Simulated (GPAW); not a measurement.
# Calculated records

```xyz
3
Lattice="7.396 0.000 0.000 3.698 6.405 0.000 0.000 0.000 19.020" Properties=species:S:1:pos:R:3 subject="Cutoff, mesh and smearing for a 3-layer slab of K(111)" method="GPAW, PAW setups; slab in vacuum (and 1 further level or step)" program="GPAW 26.7.0" settings_of_one_run="mode pw, cutoff 400 eV, PBE, k mesh (5, 5), fermi-dirac smearing, smearing width 0.1 eV, nbands 140, dipole on, probe 5.8 Å" cost="11 runs, 4.8 min in all on 1 thread of Intel Xeon 6975P-C (Granite Rapids), shared host (the runs of this entry)" notes="The slab is only 2.2 Å thick between its outer nuclei, so the values belong to this film more than to the surface of the bulk metal. The in-plane lattice was kept as typed, which isn’t the functional’s own and leaves some strain; spin-orbit coupling and temperature are left out." work_function_upper_and_lower_face="2.177 and 2.098 eV" dipole_along_the_normal="-0.0209 e Å"
K     3.698    2.135    8.000
K     7.396    4.270    9.511
K     0.000    0.000   10.201
```

[Logs are printed without paths, hosts, clocks, repeated set-up lines and the standing remarks that a program may print on its own settings, such as how far it seeks lower states.]

[Hosts, paths, dates, database ids (printed as entryN), source tags and the programs' standing remarks are cut or masked in the printed files.]
